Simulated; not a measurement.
# Lattice dynamics of ZnH2 (model cell, started as CdI2 type)

How does ZnH2 (model cell, started as CdI2 type) vibrate, and is this structure a minimum?

Calculated with an electronic-structure code; DFT PBEsol, scalar-relativistic, plane waves, PAW.

The structure was built from a prototype and need not be the compound's stable phase.

### Step 1. Set-up

It takes space group P-3m1 (No. 164, trigonal). Conventional cell: a = 3.103 Å, b = 3.103 Å, c = 5.027 Å, α = 90.00°, β = 90.00°, γ = 120.00°. Nearest to Zn lie 6 H at 2.19 Å. Nearest to H lie 3 Zn at 2.19 Å. Farther neighbours are not listed.

### Step 2. Rough relaxation

The start is far from rest, so a relaxation with loose tolerances brings it close first.

The input, input.yaml:

```yaml
crystal:
  lattice:
    - [3.103, 0.0, 0.0]
    - [-1.5515, 2.68728, 0.0]
    - [0.0, 0.0, 5.02686]
  atoms:
    - { symbol: Zn, position: [0.0, 0.0, 0.0] }
    - { symbol: H, position: [0.333333, 0.666667, 0.25] }
    - { symbol: H, position: [0.666667, 0.333333, 0.75] }
kpoints:
  mp_grid: { grid: [9, 9, 4] }
hamiltonian:
  xc: pbesol
scf:
  occupations: { method: gaussian, width: 0.1 }
output:
  forces: true
  stress: true
  eigenvalues: true
relax:
  adjacent_minimum: "off"
  f_tol: 0.05
  max_steps: 80
  cell: { stress_tol: 0.5 }
```

The run is started by

```bash
$ dft run input.yaml --threads 4 --pin off --max-ram 7168MiB --backend cpu --events-out ev --progress --plain --runs-dir out
```

Numbers of over 12 decimals in the logs are rounded to 6 here.

The log of the run:

```text
[...]
F+E_penalty+E_count = -3311.40349855 eV   max|allowed force component| = 6.391e-3 eV/Å   (the final SCF, on the basis selected at the relaxed cell)
  cell:  # Å, volume = 28.2510 Å³
    - [2.737069, 0, -1.001233259026842e-16]
    - [-1.368535, 2.370372, 5.0061662951342104e-17]
    - [-1.6219969223220303e-16, 0, 4.354438]
  atoms:
    - { symbol: Zn, position: [0, 0, 0.0] }
    - { symbol: H, position: [0.333333, 0.666667, 0.226251] }
    - { symbol: H, position: [0.666667, 0.333333, 0.773749] }
[key lines of the parts left out:]
SCF converged after 5 iterations
Free energy (F): -3311.403499 eV
Fermi energy:    5.105834 eV
P = ⅓ Tr σ = -0.0813 GPa (-0.813 kbar)
```

Wall time 8.5 s (4 threads of Arm Neoverse N1, shared host); peak memory 0.31 GiB; 27 s of CPU time.

Step by step:

```tsv
step	energy less that of the first step (eV)	largest force component (eV/Å)	pressure (GPa)	volume (Å³)
1	0.0000	1.2278	-14.24	41.92
2	-0.7619	0.5173	-9.47	36.70
3	-0.9922	0.0058	-2.46	32.65
4	-1.0100	0.0346	1.10	30.28
5	-1.0126	0.0029	-0.20	30.67
6*	-1.0066	0.0015	-0.29	30.67
7	-1.0080	0.0034	-0.28	30.33
8	-1.0139	0.0200	0.06	28.72
9	-1.0152	0.0122	0.24	27.56
10	-1.0150	0.0060	-0.05	28.25
11*	-1.0126	0.0064	-0.08	28.25
```

Relaxation steps marked * repeat the geometry before them on a plane-wave basis chosen anew for their cell, so energy and pressure can jump there.

The run keeps the 12 symmetry operations that it works with, so distortions that break them were not tested.

```tsv
cell as run	before	after	change
a (Å)	3.103	2.737	-11.8 %
b (Å)	3.103	2.737	-11.8 %
c (Å)	5.027	4.354	-13.4 %
volume (Å³/atom)	13.97	9.42	-32.6 %
```

The atoms that moved most (Å, as changes of fractional coordinates times the final cell):

```tsv
atom	dx	dy	dz	length
H3	0.000	0.000	0.103	0.103
H2	0.000	0.000	-0.103	0.103
```

Final coordinates:

```xyz
3
Lattice="2.7371 0.0000 0.0000 -1.3685 2.3704 0.0000 0.0000 0.0000 4.3544" Properties=species:S:1:pos:R:3 pbc="T T T"
Zn    0.0000    0.0000    0.0000
H     0.0000    1.5802    0.9852
H     1.3685    0.7901    3.3692
```

A gap read on the k-mesh alone can miss the band edges.

This step gave:

```yaml
pressure: -0.08130 GPa
gap_on_the_k_mesh: 1.848 eV
volume_per_atom: 9.417 Å³
direct_gap_on_mesh: 3.356 eV
```

In this step the volume went from 13.97 to 9.42 Å³/atom.

### Step 3. Relaxation

The cell and atoms are relaxed, since residual forces and stress would shift the frequencies.

The input, input.yaml:

```yaml
crystal:
  lattice:
    - [2.7370693477, 0.0, 0.0]
    - [-1.3685346738, 2.370371587, 0.0]
    - [0.0, 0.0, 4.3544375156]
  atoms:
    - { symbol: Zn, position: [0.0, 0.0, 0.0] }
    - { symbol: H, position: [0.3333333333, 0.6666666667, 0.2262507321] }
    - { symbol: H, position: [0.6666666667, 0.3333333333, 0.7737492679] }
kpoints:
  mp_grid: { grid: [12, 12, 6] }
hamiltonian:
  xc: pbesol
scf:
  occupations: { method: gaussian, width: 0.02 }
output:
  forces: true
  stress: true
  eigenvalues: true
relax:
  adjacent_minimum: "off"
  f_tol: 0.005
  max_steps: 80
  cell: { stress_tol: 0.05 }
```

The log of the run:

```text
[...]
Crystal: 3 atoms, lattice volume = 28.251 Å³
Basis set: ecut = 420 eV, 573 PW (Γ), exchange–correlation on 40×40×60 points (8 copies of the dense FFT grid, shifted against one another)
Bands: 11, of which v1, the nominal top of the filled ones, is band 7 counted from 1 (6 counted from 0)
Symmetry: 12 space group operations
[...]
k-points: 100 of 864
[...]
--- Relaxed structure (3 steps of the walk, 3 accepted, 1 SCFs on fresh bases) ---
[...]
cell:  # Å, volume = 27.9973 Å³
    - [2.737178, -2.8868696700950143e-11, 0]
    - [-1.368589, 2.370466, 0]
    - [0, 0, 4.314984]
  atoms:
    - { symbol: Zn, position: [0, 0, 0] }
    - { symbol: H, position: [0.333333, 0.666667, 0.227924] }
    - { symbol: H, position: [0.666667, 0.333333, 0.772076] }
[key lines of the parts left out:]
SCF converged after 5 iterations
Free energy (F): -3311.404011 eV
Fermi energy:    5.193324 eV
P = ⅓ Tr σ = 0.0132 GPa (0.132 kbar)
```

It took 4.2 s on 4 threads; peak memory 0.33 GiB; 14 s of CPU time.

Step by step:

```tsv
step	energy less that of the first step (eV)	largest force component (eV/Å)	pressure (GPa)	volume (Å³)
1	0.0000	0.0047	-0.08	28.25
2	-0.0002	0.0006	-0.04	28.18
3	-0.0005	0.0025	0.02	28.00
4*	-0.0002	0.0025	0.01	28.00
```

Relaxation steps marked * repeat the geometry before them on a plane-wave basis chosen anew for their cell, so energy and pressure can jump there.

Forces are held to the 12 operations that the run works with; a distortion that breaks them can't arise in this run.

```tsv
conventional cell, symmetrised	before	after	change
a (Å)	2.737	2.737	+0.0 %
b (Å)	2.737	2.737	+0.0 %
c (Å)	4.354	4.315	-0.9 %
volume (Å³/atom)	9.42	9.33	-0.9 %
```

Final coordinates:

```xyz
3
Lattice="2.7372 0.0000 0.0000 -1.3686 2.3705 0.0000 0.0000 0.0000 4.3150" Properties=species:S:1:pos:R:3 pbc="T T T"
Zn    0.0000    0.0000    0.0000
H     0.0000    1.5803    0.9835
H     1.3686    0.7902    3.3315
```

This step gave:

* pressure: 0.01320 GPa
* gap on the k-mesh: 1.797 eV
* volume per atom: 9.332 Å³
* direct gap on mesh: 3.203 eV

In this step the volume went from 9.42 to 9.33 Å³/atom.

### Step 4. Tight relaxation

Phonons need a cell at rest on their own settings, so the relaxation is repeated with tight tolerances on forces and stress, using the mesh and the filling of the phonon run that follows.

The input, input.yaml:

```yaml
crystal:
  lattice:
    - [2.7371780933, 0.0, 0.0]
    - [-1.3685890466, 2.3704657635, 0.0]
    - [0.0, 0.0, 4.314984493]
  atoms:
    - { symbol: Zn, position: [0.0, 0.0, 0.0] }
    - { symbol: H, position: [0.3333333333, 0.6666666667, 0.2279243488] }
    - { symbol: H, position: [0.6666666667, 0.3333333333, 0.7720756512] }
kpoints:
  mp_grid: { grid: [12, 12, 6] }
hamiltonian:
  xc: pbesol
scf:
  occupations: { method: fixed }
output:
  forces: true
  stress: true
  eigenvalues: true
  write_density: true
  write_potential: true
  elf: true
  volumetric_format: npy
relax:
  adjacent_minimum: "off"
  f_tol: 0.001
  max_steps: 60
  cell: { stress_tol: 0.01 }
```

The log of the run:

```text
[...]
Crystal: 3 atoms, lattice volume = 27.997 Å³
Basis set: ecut = 420 eV, 537 PW (Γ), exchange–correlation on 40×40×60 points (8 copies of the dense FFT grid, shifted against one another)
Bands: 11, of which v1, the nominal top of the filled ones, is band 7 counted from 1 (6 counted from 0)
Symmetry: 12 space group operations
[...]
k-points: 100 of 864
[...]
--- Relaxed structure (4 steps of the walk, 4 accepted, 1 SCFs on fresh bases) ---
[...]
cell:  # Å, volume = 27.9791 Å³
    - [2.737095, -2.8866647561809737e-11, 0]
    - [-1.368547, 2.370394, 0]
    - [0, 0, 4.312449]
  atoms:
    - { symbol: Zn, position: [0, 0, 0] }
    - { symbol: H, position: [0.333333, 0.666667, 0.228183] }
    - { symbol: H, position: [0.666667, 0.333333, 0.771817] }
[key lines of the parts left out:]
SCF converged after 4 iterations
Free energy (F): -3311.404011 eV
Fermi energy:    4.302211 eV
P = ⅓ Tr σ = -0.0015 GPa (-0.015 kbar)
```

Run time: 5.5 s. Hardware: 4 threads; peak memory 0.33 GiB.

Little changed from the start: no atom moved by 0.005 Å and no cell edge by 0.1 %.

This step gave:

* pressure: -0.001528 GPa
* gap on the k-mesh: 1.795 eV
* volume per atom: 9.326 Å³
* direct gap on mesh: 3.202 eV

Valence density in the ac plane at fractional y = 0.000, with atoms of Zn within 0.2 Å of it. It is the smooth field of the valence electrons, not physical close to the nuclei.

Ten steps, logarithmic in the rise over the least value, from '0' (0 e/Å³) to '9' (46 e/Å³):
```
98531100011358
65421100011245
33211000001123
11110000000111
11000000000001
00000000000000
00000000000000
00000000000000
00000000000000
00000000000000
00000000000000
00000000000000
00000000000000
00000000000000
00000000000000
00000000000000
11000000000001
11110000000111
33211000001123
65421100011245
98531100011358
99632100012369
```
Columns run along a (2.7 Å), rows up along c (4.3 Å). Atoms in or near the plane, at fractional coordinates: Zn at (0.00, 0.00).

ELF in the ac plane at fractional y = 0.000, with atoms of Zn within 0.2 Å of it. It is the smooth field of the valence electrons, not physical close to the nuclei.

Ten even steps from '0' (0.00) to '9' (0.74):
```
00012223222100
00012234322100
01122356532211
22222478742222
22223689863222
22234699964322
22224689864222
11123456543211
00011122211100
00000000000000
00000000000000
00000000000000
00011122211100
11123456543211
22224689864222
22234699964322
22223689863222
22222478742222
01122356532211
00012234322100
00012223222100
00002222222000
```
Columns run along a (2.7 Å), rows up along c (4.3 Å). Atoms in or near the plane, at fractional coordinates: Zn at (0.00, 0.00).

Electrostatic potential energy in the ac plane at fractional y = 0.000, with atoms of Zn within 0.2 Å of it. With pseudopotentials it is smooth inside the atoms' cores, unlike the true potential.

Ten even steps from '_' (-37 eV) to '@' (9 eV):
```
______::==##%%%%%%##==::____
____..--++%%%%@@%%%%++--..__
..::--++##%%%%@@%%%%##++--::
====++##%%%%@@@@@@%%%%##++==
####%%%%@@@@@@@@@@@@@@%%%%##
%%%%@@@@@@@@@@@@@@@@@@@@@@%%
@@@@@@@@@@@@@@@@@@@@@@@@@@@@
@@@@@@@@@@@@@@@@@@@@@@@@@@@@
@@@@@@@@@@@@@@@@@@@@@@@@@@@@
@@@@@@@@@@@@@@@@@@@@@@@@@@@@
@@@@@@@@@@@@@@@@@@@@@@@@@@@@
@@@@@@@@@@@@@@@@@@@@@@@@@@@@
@@@@@@@@@@@@@@@@@@@@@@@@@@@@
@@@@@@@@@@@@@@@@@@@@@@@@@@@@
@@@@@@@@@@@@@@@@@@@@@@@@@@@@
%%%%@@@@@@@@@@@@@@@@@@@@@@%%
####%%%%@@@@@@@@@@@@@@%%%%##
====++##%%%%@@@@@@%%%%##++==
..::--++##%%%%@@%%%%##++--::
____..--++%%%%@@%%%%++--..__
______::==##%%%%%%##==::____
______..==##%%%%%%##==..____
```
Columns run along a (2.7 Å; values clipped at the 3rd and 97th percentile), rows up along c (4.3 Å). Atoms in or near the plane, at fractional coordinates: Zn at (0.00, 0.00).

The largest force component left is 0.044 meV/Å and the pressure is -0.002 GPa, within the tolerances set. The cell now holds 9.33 Å³/atom.

(Continued in part 2 of 3.)

[Logs are printed without paths, hosts, clocks, repeated set-up lines and the standing remarks that a program may print on its own settings, such as how far it seeks lower states.]

[Hosts, paths, dates, database ids (printed as entryN), source tags and the programs' standing remarks are cut or masked in the printed files.]
